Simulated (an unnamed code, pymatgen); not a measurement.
# An unknown phase: cell and symmetry from its lines

A single-phase powder gives the lines below with neutrons of λ = 1.594 Å. Its formula is RhCr0.5W0.5S4. Its calculated density is 5.81 g/cm³.

Calculated pattern (pymatgen): kinematic powder neutron diffraction, constant wavelength, bound coherent scattering lengths of natural elements, Lorentz factor 1/(sin² θ cos θ), nuclear scattering alone, no thermal factor. Listed are the 25 strongest lines between 10° and 70°, the first 20.

| 2θ (°) | I |
| --- | --- |
| 17.313 | 2.2 |
| 24.546 | 42.5 |
| 24.613 | 39.3 |
| 31.313 | 30.4 |
| 35.974 | 20.4 |
| 36.022 | 42.8 |
| 39.290 | 19.1 |
| 39.378 | 6.8 |
| 47.654 | 67.2 |
| 47.730 | 59.3 |
| 50.318 | 21.9 |
| 50.463 | 25.4 |
| 53.230 | 35.5 |
| 56.793 | 4.8 |
| 56.893 | 8.0 |
| 57.441 | 1.9 |
| 57.573 | 4.4 |
| 59.453 | 17.6 |
| 59.486 | 16.3 |
| 60.535 | 100.0 |

**Task.** Index the lines, give the cell and say what the absences tell of the space group.

The lines index on orthorhombic axes, where 1/d² = h²/a² + k²/b² + l²/c². Least squares over the listed lines gives 1/a² = 0.017879, 1/b² = 0.017783 and 1/c² = 0.078989 Å⁻².

```
2θ (°)  1/d² obs  hkl  1/d² calc
17.313   0.03566  110    0.03566
24.546   0.07114  020    0.07113
24.613   0.07152  200    0.07152
31.313   0.11465  111    0.11465
35.974   0.15012  021    0.15012
36.022   0.15051  201    0.15051
39.290   0.17793  130    0.17793
39.378   0.17870  310    0.17870
47.654   0.25692  131    0.25692
47.730   0.25769  311    0.25769
50.318   0.28453  040    0.28454
50.463   0.28607  400    0.28607
53.230   0.31596  002    0.31595
56.793   0.35605  240    0.35605
56.893   0.35720  420    0.35720
57.441   0.36353  041    0.36352
57.573   0.36506  401    0.36506
59.453   0.38708  022    0.38709
59.486   0.38747  202    0.38747
60.535   0.39995  331    0.39995
```

Cell: a = 7.4787 Å, b = 7.4988 Å, c = 3.5581 Å; volume 199.5 Å³. The axes may be named in another order, which changes the symbols below.

All indices obey h+k=2n, so the lattice is C-centred (C). The space group sets no further condition on zones or rows. Absences alone leave C222, Cmm2, C2mm, Cm2m and Cmmm; intensities must choose among them. The listed lines don't settle it: they also obey conditions that the true group lacks (for one, 00l: l=2n), since the lines that break them are weak, overlapped or out of range. Groups such as C222_1, each with conditions of its own, can't be excluded from this list.

Z = ρV/(1.6605 M) = 5.81 × 199.5/(1.6605 × 349.08) = 2.00, so Z = 2.

Structure used (RhCr₀.₅W₀.₅S₄, Cmmm (no. 65)):

```
site  atom       x       y    z  occupancy
  2b    Rh     1/2       0    0          1
  2d  Cr/W       0       0  1/2    0.5/0.5
  4h     S  0.6989       0  1/2          1
  4i     S     1/2  0.3103    0          1
```

A made-up structure: cell and coordinates come from a PBEsol relaxation of a made-up starting structure. For this simulation it was changed by hand, without relaxation: W replaces 0.5 of the Cr.

Wall times of the underlying runs (CrRhS4), all on 4 threads of Arm Neoverse V2, shared host:

| program | run | level | atoms | k-mesh | cutoff | wall time |
| --- | --- | --- | --- | --- | --- | --- |
| pymatgen | neutron powder pattern | – | – | – | – | 0.99 s |
| unnamed code | cell relaxation | PBEsol, spin-polarised | 6 | 5×5×7 | 420 eV | 20 s |

[Logs are printed without paths, hosts, clocks, repeated set-up lines and the standing remarks that a program may print on its own settings, such as how far it seeks lower states.]

[A formula made up here can match a known compound.]
